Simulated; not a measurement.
# Ru(0001) / 6.0 Å vacuum / Ru(0001) under bias

Aim: the current through Ru(0001) / 6.0 Å vacuum / Ru(0001) against voltage, with the density solved under bias.

Program: an electronic-structure code. Level of theory: plane-wave DFT, PBE, PAW files; density and current solved under bias between two reservoirs (Landauer), atoms on ideal sites; PAW set soft_1. Results are calculated unless marked as measured.

**1. Starting point**

The cell holds 24 atoms: 24 Ru. Its edges and angles: a = 2.706 Å, b = 2.706 Å, c = 67.101 Å, α = 90.0°, β = 90.0°, γ = 120.0°. It derives from Ru. Regions: left lead, 12 atoms (12 Ru); right lead, 12 atoms (12 Ru). Vacuum lies along c.

**2. Current against voltage**

The density is solved on a 8×8 mesh with one point along the slab's normal, since vacuum closes the cell; the transmission takes a finer 18×18 mesh, because tunnelling weighs small parts of the zone. The current is taken at 300 K, and the energy step of 0.036 eV resolves that Fermi function; the density is filled with the wider smearing of 0.1 eV, which the coarser mesh needs. The outer part of each lead acts as a reservoir.

F

File input.yaml:

```yaml
crystal:
  lattice:
    - [2.7058, 0.0, 0.0]
    - [-1.3529, 2.3432915376, 0.0]
    - [0.0, 0.0, 67.1009]
  atoms:
    - { symbol: Ru, position: [0.3333333333, 0.6666666667, 0.1043205084] }
    - { symbol: Ru, position: [0.6666666667, 0.3333333333, 0.1362269359] }
    - { symbol: Ru, position: [0.3333333333, 0.6666666667, 0.1681333633] }
    - { symbol: Ru, position: [0.6666666667, 0.3333333333, 0.2000397908] }
    - { symbol: Ru, position: [0.3333333333, 0.6666666667, 0.2319462183] }
    - { symbol: Ru, position: [0.6666666667, 0.3333333333, 0.2638526458] }
    - { symbol: Ru, position: [0.3333333333, 0.6666666667, 0.2957590733] }
    - { symbol: Ru, position: [0.6666666667, 0.3333333333, 0.3276655008] }
    - { symbol: Ru, position: [0.3333333333, 0.6666666667, 0.3595719282] }
    - { symbol: Ru, position: [0.6666666667, 0.3333333333, 0.3914783557] }
    - { symbol: Ru, position: [0.3333333333, 0.6666666667, 0.4233847832] }
    - { symbol: Ru, position: [0.6666666667, 0.3333333333, 0.4552912107] }
    - { symbol: Ru, position: [0.6666666667, 0.3333333333, 0.5447087893] }
    - { symbol: Ru, position: [0.3333333333, 0.6666666667, 0.5766152168] }
    - { symbol: Ru, position: [0.6666666667, 0.3333333333, 0.6085216443] }
    - { symbol: Ru, position: [0.3333333333, 0.6666666667, 0.6404280718] }
    - { symbol: Ru, position: [0.6666666667, 0.3333333333, 0.6723344992] }
    - { symbol: Ru, position: [0.3333333333, 0.6666666667, 0.7042409267] }
    - { symbol: Ru, position: [0.6666666667, 0.3333333333, 0.7361473542] }
    - { symbol: Ru, position: [0.3333333333, 0.6666666667, 0.7680537817] }
    - { symbol: Ru, position: [0.6666666667, 0.3333333333, 0.7999602092] }
    - { symbol: Ru, position: [0.3333333333, 0.6666666667, 0.8318666367] }
    - { symbol: Ru, position: [0.6666666667, 0.3333333333, 0.8637730641] }
    - { symbol: Ru, position: [0.3333333333, 0.6666666667, 0.8956794916] }
kpoints:
  mp_grid: { grid: [8, 8, 1] }
hamiltonian:
  xc: pbe
  pseudopotentials: { kind: paw, paw: { folder: soft_1 } }
scf:
  occupations: { method: fermi_dirac, width: 0.1 }
  max_iter: 80
output:
  current_voltage:
    leads: [[5, 7], [17, 19]]
    bias: [0.3, 0.6, 1.0, 1.5, 2.0]
    kmesh: [18, 18]
    de: 0.036
    electrode_ends: [11, 12]
  write_potential: true
  write_density: true
  volumetric_format: npy
  elf: true
```

Started as:

```console
dft run input.yaml --threads 4 --pin off --max-ram 15360MiB --backend cpu --events-out ev --progress --plain --runs-dir out
```

Numbers of over 12 decimals in the logs are rounded to 6 here.

What it wrote:

```text
Engine: dft, aarch64-unknown-linux-gnu
Pseudopotentials: kind: paw
Pseudopotential: Ru, paw, valence charge 16, recommended cutoff 420 eV (normal), soft_1/Ru.paw
Functional definition: PBE
  parameter kappa = 0.804
  parameter beta = 0.066725
  exchange = pbe_x(kappa = kappa, mu = beta*pi^2/3)
  correlation = pbe_c(beta = beta)
Crystal: 24 atoms, lattice volume = 425.452 Å³
Basis set: ecut = 420 eV, 8415 PW (Γ)
Bands: 231, of which v1, the nominal top of the filled ones, is band 192 counted from 1 (191 counted from 0)
Symmetry: 12 space group operations
Space group: P-6m2 (ITA 187), of the structure as read, at distance tolerance 7.5e-5 Å
k-points: 10 of 64 (time reversal used)
Non-local potential: Ru, projectors of the file, l = 0: 3, l = 1: 2, l = 2: 2, l = 3: 1
PAW form: soft (Blöchl's): semilocal exchange-correlation on the pseudo side does not see the compensation charge
PAW one-centre angular grid: Ru, 590 points (default); XC on 64 Gauss nodes
Initial density: superposition of atomic densities (neutral atoms: chi_scale 0, normalization atom)
Initial wavefunctions: pseudopotential atomic-orbital guess
Functional: x = pbe(κ = 0.804, μ = 0.219515), c = pbe(β = 0.066725)
SCF iter   1: F=—  HF=-141101.149548 eV  |F-HF|=—  |Δ(HF+E_count)|=         —  Δρ=1.05e-1  dr2=9.91e1  ethr=3.10e-3  ⟨swp⟩=6.9  Hψ=8683  notcnv=0  defer=13
preconditioner: auto → LDOS  [metal: Δε(μ)=0.021 eV  Ē_g=5.262 eV  σ=0.100 eV  W_gap=0.05  n_scr=62 (ndim 8)  ℏωp=24.9 eV  f_vac=0.206  D(μ)=18.38/eV (n_scr^D=160)  β→1.0]
SCF iter   2: F=—  HF=-141103.121443 eV  |F-HF|=—  |Δ(HF+E_count)|=    1.97e0  Δρ=1.13e-1  dr2=7.71e1  ethr=3.10e-3  ⟨swp⟩=3.5  Hψ=6320  notcnv=0  defer=16
SCF iter   3: F=—  HF=-141085.874884 eV  |F-HF|=—  |Δ(HF+E_count)|=    1.72e1  Δρ=6.18e-3  dr2=8.57e-1  ethr=3.10e-3  ⟨swp⟩=2.9  Hψ=5435  notcnv=0  defer=22
SCF iter   4: F=—  HF=-141085.850616 eV  |F-HF|=—  |Δ(HF+E_count)|=   2.43e-2  Δρ=2.42e-3  dr2=5.41e-2  ethr=2.23e-4  ⟨swp⟩=2.0  Hψ=3676  notcnv=0  defer=22
SCF iter   5: F=—  HF=-141085.844189 eV  |F-HF|=—  |Δ(HF+E_count)|=   6.43e-3  Δρ=9.22e-4  dr2=8.89e-3  ethr=1.41e-5  ⟨swp⟩=2.8  Hψ=3985  notcnv=0  defer=22
SCF iter   6: F=—  HF=-141085.843474 eV  |F-HF|=—  |Δ(HF+E_count)|=   7.15e-4  Δρ=3.59e-4  dr2=1.29e-3  ethr=2.31e-6  ⟨swp⟩=2.6  Hψ=3753  notcnv=0  defer=22
SCF iter   7: F=—  HF=-141085.843839 eV  |F-HF|=—  |Δ(HF+E_count)|=   3.65e-4  Δρ=1.69e-4  dr2=3.69e-4  ethr=3.36e-7  ⟨swp⟩=2.2  Hψ=3353  notcnv=0  defer=22
SCF iter   8: F=—  HF=-141085.843792 eV  |F-HF|=—  |Δ(HF+E_count)|=   4.70e-5  Δρ=5.34e-5  dr2=2.82e-5  ethr=9.62e-8  ⟨swp⟩=2.8  Hψ=3736  notcnv=0  defer=22
SCF iter   9: F=—  HF=-141085.844212 eV  |F-HF|=—  |Δ(HF+E_count)|=   4.21e-4  Δρ=2.35e-5  dr2=6.34e-6  ethr=7.34e-9  ⟨swp⟩=2.7  Hψ=4078  notcnv=0  defer=22
SCF iter  10: F=—  HF=-141085.844213 eV  |F-HF|=—  |Δ(HF+E_count)|=   1.17e-6  Δρ=7.93e-6  dr2=6.85e-7  ethr=1.65e-9  ⟨swp⟩=2.4  Hψ=3389  notcnv=0  defer=22
SCF iter  11: F=—  HF=-141085.844213 eV  |F-HF|=—  |Δ(HF+E_count)|=   7.10e-8  Δρ=3.37e-6  dr2=1.45e-7  ethr=2.60e-11  ⟨swp⟩=9.5  Hψ=7667  notcnv=0
SCF iter  12: F=-141085.844213 eV  HF=-141085.844213 eV  |F-HF|=6.32e-9  |Δ(HF+E_count)|=  9.02e-10  Δρ=1.66e-6  dr2=1.88e-8  ethr=2.60e-11  ⟨swp⟩=2.0  Hψ=4012  notcnv=0
SCF 1 converged in 12 iterations: F = -141085.844213 eV  dr2 = 1.88e-8
  greatest PAW one-centre occupation: 1.000 electrons in one spin orbital (limit 2), on the Ru atom at site 18 (counted from 0), in its partial waves of l = 0
bias +0 V, iteration  1: dr2 2.87e-1 eV, mean Fermi level 16.6954 eV
bias +0 V, iteration  2: dr2 8.66e-3 eV, mean Fermi level 16.6989 eV
bias +0 V, iteration  3: dr2 1.17e-3 eV, mean Fermi level 16.6968 eV
bias +0 V, iteration  4: dr2 1.13e-4 eV, mean Fermi level 16.6980 eV
bias +0 V, iteration  5: dr2 3.38e-6 eV, mean Fermi level 16.6984 eV
bias +0 V, iteration  6: dr2 2.98e-7 eV, mean Fermi level 16.6984 eV
bias +0 V, iteration  7: dr2 5.32e-8 eV, mean Fermi level 16.6985 eV
bias +0.3 V, iteration  1: dr2 2.50e2 eV, mean Fermi level 16.7064 eV
bias +0.3 V, iteration  2: dr2 4.63e1 eV, mean Fermi level 16.7007 eV
bias +0.3 V, iteration  3: dr2 2.54e-1 eV, mean Fermi level 16.6999 eV
bias +0.3 V, iteration  4: dr2 4.85e-3 eV, mean Fermi level 16.6990 eV
bias +0.3 V, iteration  5: dr2 2.30e-4 eV, mean Fermi level 16.6991 eV
bias +0.3 V, iteration  6: dr2 4.79e-6 eV, mean Fermi level 16.6990 eV
bias +0.3 V, iteration  7: dr2 8.38e-7 eV, mean Fermi level 16.6989 eV
bias +0.3 V, iteration  8: dr2 3.29e-7 eV, mean Fermi level 16.6989 eV
bias +0.3 V, iteration  9: dr2 2.70e-8 eV, mean Fermi level 16.6989 eV
bias +0.6 V, iteration  1: dr2 2.71e-4 eV, mean Fermi level 16.6994 eV
bias +0.6 V, iteration  2: dr2 1.65e-5 eV, mean Fermi level 16.6991 eV
bias +0.6 V, iteration  3: dr2 1.50e-6 eV, mean Fermi level 16.6990 eV
bias +0.6 V, iteration  4: dr2 1.09e-6 eV, mean Fermi level 16.6989 eV
bias +0.6 V, iteration  5: dr2 2.63e-8 eV, mean Fermi level 16.6989 eV
bias +1 V, iteration  1: dr2 3.17e-3 eV, mean Fermi level 16.6995 eV
bias +1 V, iteration  2: dr2 4.99e-4 eV, mean Fermi level 16.6993 eV
bias +1 V, iteration  3: dr2 2.95e-5 eV, mean Fermi level 16.6992 eV
bias +1 V, iteration  4: dr2 4.13e-6 eV, mean Fermi level 16.6991 eV
bias +1 V, iteration  5: dr2 1.05e-6 eV, mean Fermi level 16.6991 eV
bias +1 V, iteration  6: dr2 9.29e-8 eV, mean Fermi level 16.6991 eV
bias +1.5 V, iteration  1: dr2 1.21e-2 eV, mean Fermi level 16.6991 eV
bias +1.5 V, iteration  2: dr2 3.04e-3 eV, mean Fermi level 16.6989 eV
bias +1.5 V, iteration  3: dr2 3.43e-4 eV, mean Fermi level 16.6987 eV
bias +1.5 V, iteration  4: dr2 1.29e-5 eV, mean Fermi level 16.6986 eV
bias +1.5 V, iteration  5: dr2 4.02e-6 eV, mean Fermi level 16.6987 eV
bias +1.5 V, iteration  6: dr2 9.74e-8 eV, mean Fermi level 16.6987 eV
bias +2 V, iteration  1: dr2 3.71e-3 eV, mean Fermi level 16.6987 eV
bias +2 V, iteration  2: dr2 7.08e-4 eV, mean Fermi level 16.6985 eV
bias +2 V, iteration  3: dr2 1.68e-4 eV, mean Fermi level 16.6981 eV
bias +2 V, iteration  4: dr2 9.48e-6 eV, mean Fermi level 16.6980 eV
bias +2 V, iteration  5: dr2 3.30e-5 eV, mean Fermi level 16.6979 eV
bias +2 V, iteration  6: dr2 8.07e-7 eV, mean Fermi level 16.6980 eV
bias +2 V, iteration  7: dr2 1.08e-7 eV, mean Fermi level 16.6980 eV
bias +2 V, iteration  8: dr2 2.94e-8 eV, mean Fermi level 16.6980 eV
transmission: 174 of 1739 steps passed
transmission: 348 of 1739 steps passed
[...]
transmission: 1739 of 1739 steps passed
WARN: The output density's exchange-correlation potential varies sharply where the density is thin. Do not read a vacuum level from v_tot or v_xc, or from such a field of the output density. On a cell that repeats whose density bears no net charge and no dipole along the vacuum's axis use v_es (v_loc + v_h of the components); under efield.dipole_correction with no amplitude use v_es + v_field, which holds any externa [...]
SCF converged after 12 iterations
Free energy (F): -141085.844213 eV
Harris-Foulkes:  -141085.844213 eV  (|F-HF|=6.32e-9)
Internal energy: -141085.111825 eV  (E = F + TS)
E sigma→0 (E₀):  -141085.478019 eV
Entropy (-TS):   -0.732388 eV (-30.516 meV/atom)
Fermi energy:    16.688805 eV
--- Per-component energies (eV) ---
  E_band       = -3857.540707
  E_kinetic    = 11034.445756
  E_local      = -608989.754765  (includes V_loc(G=0)·N_el)
  E_nonlocal   = 9907.028803
  E_hartree    = 298104.767193
  E_xc         = -4074.679120
  E_vxc        = -5152.202129  (∫ρ·V_xc dr)
  E_paw        = -84037.337376  (= ΣΔE_a)
  E_vpaw       = -6866.613321  (= ΣTr[D̂ρ^β])
  E_aug_tail   = 0.015020  (compensation charges beyond the density's cutoff)
  E_ewald      = 236970.402664
  E_smearing   = -0.732388  (= −TS)
  E_closure    = -0.000000  (closes the sum)
  Σ components = -141085.844213   (vs F -141085.844213, Δ=0.00e0)
--- Band table (eV; the first three rows and the last of 10) ---
  k-point 0: bands = [... 188 lower, 15.6091, 15.6670, 15.6903, 15.6903, 15.6903, 15.6903, 16.0260, 16.0260, ... 35 higher]
  k-point 1: bands = [... 188 lower, 15.2798, 15.2800, 15.3267, 15.3267, 15.5834, 15.5834, 15.6469, 15.6863, ... 35 higher]
  k-point 2: bands = [... 188 lower, 15.9738, 15.9738, 16.0589, 16.0688, 16.1025, 16.1186, 16.2085, 16.2086, ... 35 higher]
  k-point 9: bands = [... 188 lower, 17.3481, 17.3535, 17.3633, 17.3680, 17.6105, 17.6106, 17.6463, 17.6465, ... 35 higher]
--- Current–voltage curve ---
  leads      : [5, 7] from 7.00 to 30.55 and [17, 19] from 36.55 to 60.10 Å, reservoirs outside 21.99 and 45.11
  electrodes : end at 30.55 and 36.55 Å
  density    : 259 bands, filled at a thermal energy of 1.000e-1 eV; current at 300 K
  bias (V)   current (A)   every other point   every other energy   edges, levels   drop (V)   electrons moved   misfit (meV)   iterations
        +0      0.0000e0            0.0000e0             0.0000e0        0.0000e0     +0.000            0.00e0           56.7   7
      +0.3     5.7515e-7           4.6460e-7            5.7263e-7      7.5915e-11     +0.296           3.72e-3           56.9   9
      +0.6     9.6236e-7           9.2496e-7            9.6917e-7       1.3402e-9     +0.592           7.43e-3           57.5   5
        +1     1.1544e-6           1.1292e-6            1.1553e-6       3.7413e-9     +0.986           1.23e-2           58.6   6
      +1.5     1.5167e-6           1.3898e-6            1.5049e-6       1.0482e-8     +1.481           1.82e-2           59.2   6
        +2     2.1181e-6           1.7219e-6            2.1165e-6       1.3891e-8     +1.978           2.45e-2           60.5   8
  At 0 V the conductance is 2.3551e-6 S, 3.7144e13 S/m².
```

The job ended after 20 min (4 threads of Arm Neoverse V1, shared host; peak memory 3 GiB; 62 min of CPU time).

The column dr2 measures how far the density is from self-consistency, as an energy; F and HF (Harris–Foulkes) agree once it is small.

Numbers from this step:

```
free energy                 : -141085.8442 eV
energy at zero smearing     : -141085.4780 eV
Fermi energy                : 16.69 eV
conductance at 0 V          : 3.71e13 S/m²
conductance at 0 V per cell : 0.03040 G₀
current at 0.3 V            : 5.75e-7 A
voltage drop at 0.3 V       : 0.2960 V
current at 0.6 V            : 9.62e-7 A
voltage drop at 0.6 V       : 0.5921 V
current at 1 V              : 1.15e-6 A
voltage drop at 1 V         : 0.9860 V
current at 1.5 V            : 1.52e-6 A
voltage drop at 1.5 V       : 1.481 V
current at 2 V              : 2.12e-6 A
voltage drop at 2 V         : 1.978 V
cell area                   : 6.340 Å²
```

Cell area 6.340 Å². Table of current through one cell, I by bias:

| bias (V) | current through one cell, I (μA) |
| --- | --- |
| 0.000 | 0 |
| 0.300 | 0.575 |
| 0.600 | 0.962 |
| 1.000 | 1.15 |
| 1.500 | 1.52 |
| 2.000 | 2.12 |

Curves for up to five of the biases; the window between the two Fermi levels is ±V/2. Table of transmission per spin, zone mean by energy, zero at the mean Fermi level; read off at these points:

| energy (eV) | 0 V | 0.3 V | 0.6 V | 1.5 V | 2 V |
| --- | --- | --- | --- | --- | --- |
| -1.20 | - | - | - | - | 0.00712 |
| -1.10 | - | - | - | - | 0.00637 |
| -1.00 | - | - | - | 0.0116 | 0.00693 |
| -0.90 | - | - | - | 0.00927 | 0.00674 |
| -0.80 | - | - | - | 0.00869 | 0.0105 |
| -0.70 | - | - | - | 0.00632 | 0.0145 |
| -0.60 | - | - | - | 0.00527 | 0.00844 |
| -0.54 | - | - | 0.0379 | 0.00966 | 0.00681 |
| -0.50 | - | - | 0.0187 | 0.0163 | 0.00511 |
| -0.40 | - | 0.0240 | 0.0108 | 0.0105 | 0.00428 |
| -0.30 | - | 0.0242 | 0.0195 | 0.0200 | 0.00488 |
| -0.25 | 0.0564 | 0.0274 | 0.0286 | 0.0128 | 0.00295 |
| -0.22 | 0.0404 | 0.0293 | 0.0212 | 0.00858 | 0.00336 |
| -0.20 | 0.0367 | 0.0285 | 0.0196 | 0.00877 | 0.00414 |
| -0.10 | 0.0294 | 0.0267 | 0.0304 | 0.0117 | 0.0128 |
| -0.07 | 0.0304 | 0.0250 | 0.0358 | 0.00779 | 0.0175 |
| 0.00 | 0.0517 | 0.0200 | 0.0233 | 0.00444 | 0.0101 |
| 0.07 | 0.0222 | 0.0298 | 0.0192 | 0.00890 | 0.0106 |
| 0.10 | 0.0205 | 0.0238 | 0.0176 | 0.00953 | 0.0150 |
| 0.14 | 0.0255 | 0.0190 | 0.0157 | 0.00935 | 0.0277 |
| 0.20 | 0.0164 | 0.0154 | 0.0146 | 0.0131 | 0.00968 |
| 0.30 | - | 0.0119 | 0.0138 | 0.0159 | 0.0115 |
| 0.40 | - | 0.0220 | 0.0103 | 0.0220 | 0.0277 |
| 0.50 | - | - | 0.0197 | 0.0191 | 0.0196 |
| 0.60 | - | - | - | 0.0154 | 0.0255 |
| 0.70 | - | - | - | 0.0160 | 0.0228 |
| 0.80 | - | - | - | 0.0176 | 0.0202 |
| 0.90 | - | - | - | 0.0254 | 0.0207 |
| 0.94 | - | - | - | 0.0249 | 0.0211 |
| 1.00 | - | - | - | 0.0170 | 0.0232 |
| 1.10 | - | - | - | - | 0.0235 |
| 1.20 | - | - | - | - | 0.0267 |

Open channels of the leads at 0 V, zone mean against energy, zero at the Fermi level:

| energy (eV) | channels left | channels right |
| --- | --- | --- |
| -0.288 | 1.34 | 1.34 |
| -0.252 | 1.34 | 1.34 |
| -0.216 | 1.38 | 1.38 |
| -0.180 | 1.41 | 1.41 |
| -0.144 | 1.52 | 1.52 |
| -0.108 | 1.45 | 1.45 |
| -0.072 | 1.45 | 1.45 |
| -0.036 | 1.43 | 1.43 |
| 0.000 | 1.41 | 1.41 |
| 0.036 | 1.41 | 1.41 |
| 0.072 | 1.41 | 1.41 |
| 0.108 | 1.41 | 1.41 |
| 0.144 | 1.40 | 1.40 |
| 0.180 | 1.28 | 1.28 |
| 0.216 | 1.30 | 1.30 |
| 0.252 | 1.30 | 1.30 |
| 0.288 | 1.27 | 1.27 |

The Hartree potential energy less that at 0 V, planar mean by z:

| z (Å) | 0.3 V (eV) | 0.6 V (eV) | 1 V (eV) | 1.5 V (eV) | 2 V (eV) |
| --- | --- | --- | --- | --- | --- |
| 2.5 | 0.0703 | 0.142 | 0.239 | 0.357 | 0.479 |
| 5.0 | 0.138 | 0.277 | 0.463 | 0.694 | 0.927 |
| 7.5 | 0.150 | 0.300 | 0.500 | 0.750 | 0.999 |
| 10.0 | 0.151 | 0.301 | 0.501 | 0.751 | 1.00 |
| 12.5 | 0.150 | 0.300 | 0.500 | 0.749 | 0.998 |
| 15.0 | 0.150 | 0.299 | 0.499 | 0.748 | 0.997 |
| 17.5 | 0.149 | 0.298 | 0.497 | 0.746 | 0.994 |
| 20.0 | 0.149 | 0.297 | 0.495 | 0.742 | 0.989 |
| 22.5 | 0.148 | 0.296 | 0.493 | 0.741 | 0.988 |
| 25.0 | 0.148 | 0.295 | 0.490 | 0.737 | 0.984 |
| 27.5 | 0.148 | 0.296 | 0.492 | 0.741 | 0.988 |
| 30.0 | 0.148 | 0.296 | 0.492 | 0.738 | 0.985 |
| 32.5 | 0.103 | 0.206 | 0.341 | 0.515 | 0.698 |
| 35.0 | -0.131 | -0.262 | -0.435 | -0.643 | -0.859 |
| 37.5 | -0.148 | -0.296 | -0.494 | -0.739 | -0.988 |
| 40.0 | -0.148 | -0.296 | -0.494 | -0.740 | -0.989 |
| 42.5 | -0.148 | -0.296 | -0.494 | -0.742 | -0.991 |
| 45.0 | -0.148 | -0.297 | -0.495 | -0.744 | -0.993 |
| 47.5 | -0.148 | -0.295 | -0.492 | -0.741 | -0.989 |
| 50.0 | -0.148 | -0.296 | -0.494 | -0.743 | -0.993 |
| 52.5 | -0.149 | -0.298 | -0.497 | -0.747 | -0.998 |
| 55.0 | -0.149 | -0.299 | -0.498 | -0.748 | -0.999 |
| 57.5 | -0.149 | -0.300 | -0.500 | -0.751 | -1.00 |
| 60.0 | -0.149 | -0.300 | -0.499 | -0.750 | -1.00 |
| 62.5 | -0.132 | -0.260 | -0.432 | -0.649 | -0.865 |
| 65.0 | -0.0628 | -0.123 | -0.202 | -0.304 | -0.403 |

Electrostatic potential energy in the ca plane at fractional y = 0.333, with atoms of Ru within 0.2 Å of it. With pseudopotentials it is smooth inside the atoms' cores, unlike the true potential.

Ten even steps from '0' (-75 eV) to '9' (22 eV), each cell a mean:
```
53479988899743589988998643589988999999999999
10158999998510269999998400279999999999999999
00048999998400158999997300169999999999999999
20158999998510269999998410379999999999999999
65689988899855689988899755689888899999999999
88899876789988899876799988899866899999999999
99999865789999999866789999999866799999999999
88899877789988899877899888899877899999999999
```
Columns run along c (16.0 Å, from fractional 0.73 to 0.97 of the cell; values clipped at the 3rd and 97th percentile), rows up along a (2.7 Å). Atoms in or near the plane, at fractional coordinates: Ru at (0.74, 0.67), Ru at (0.80, 0.67), Ru at (0.86, 0.67).

Valence density in the ca plane at fractional y = 0.333, with atoms of Ru within 0.2 Å of it. It is the smooth field of the valence electrons, not physical close to the nuclei.

Values in units of 1e0 e/Å³, 5 rows by 16 columns, each cell a mean:
```
4.7 1.0 0.4 0.4 3.7 2.2 0.4 0.4 2.2 3.7 0.4 0.4 0.1 0.0 0.0 0.0
9.2 1.8 0.3 0.4 7.3 4.3 0.3 0.3 4.3 7.4 0.4 0.3 0.1 0.0 0.0 0.0
4.5 1.0 0.5 0.4 3.6 2.1 0.4 0.4 2.1 3.6 0.4 0.5 0.1 0.0 0.0 0.0
0.6 0.4 1.2 0.6 0.6 0.4 0.9 0.9 0.4 0.5 0.6 1.2 0.1 0.0 0.0 0.0
0.6 0.4 1.2 0.5 0.5 0.4 0.9 0.9 0.4 0.5 0.5 1.2 0.1 0.0 0.0 0.0
```
Columns run along c (16.0 Å, from fractional 0.73 to 0.97 of the cell), rows up along a (2.7 Å). Atoms in or near the plane, at fractional coordinates: Ru at (0.74, 0.67), Ru at (0.80, 0.67), Ru at (0.86, 0.67).

ELF in the ca plane at fractional y = 0.333, with atoms of Ru within 0.2 Å of it. It is the smooth field of the valence electrons, not physical close to the nuclei.

Ten even steps from '0' (0.00) to '9' (0.60), each cell a mean:
```
89854444444589754444444689744444444321000000
99974544454799964544444899954444555321000000
98984554554898974554545998964555665421000000
99974544454799964544444899954444554321000000
68744444444578644444444578644445443321000000
44444456544444444466544444444466532211000000
44444367634444444467534444444467532210000000
45444456544445444456444445444456533211000000
```
Columns run along c (16.0 Å, from fractional 0.73 to 0.97 of the cell), rows up along a (2.7 Å). Atoms in or near the plane, at fractional coordinates: Ru at (0.74, 0.67), Ru at (0.80, 0.67), Ru at (0.86, 0.67).

The biased cycles converged, and the potential of a lead differs from one period to the next by at most 61 meV, more than the few hundredths of an eV wanted.

By hand: at 2 V the transmission averages 0.0136 per spin between −V/2 and V/2, so I ≈ G0 T V = 7.748×10⁻⁵ S × 0.0136 × 2 V = 2.1e-6 A, against 2.1e-6 A from the program's sum.

**3. Differences of the sweep**

e

This step: plane-wave DFT, PBE, PAW files; density and current solved under bias between two reservoirs (Landauer), differences of the sweep; PAW set soft_1.

dI/dV by differences against bias:

| bias (V) | dI/dV by differences (G0 a cell) |
| --- | --- |
| 0.150 | 0.0247 |
| 0.450 | 0.0167 |
| 0.800 | 0.00620 |
| 1.250 | 0.00935 |
| 1.750 | 0.0155 |

(Continued in part 2 of 2.)

[Logs are printed without paths, hosts, clocks, repeated set-up lines and the standing remarks that a program may print on its own settings, such as how far it seeks lower states.]

[Hosts, paths, dates, database ids (printed as entryN), source tags and the programs' standing remarks are cut or masked in the printed files.]
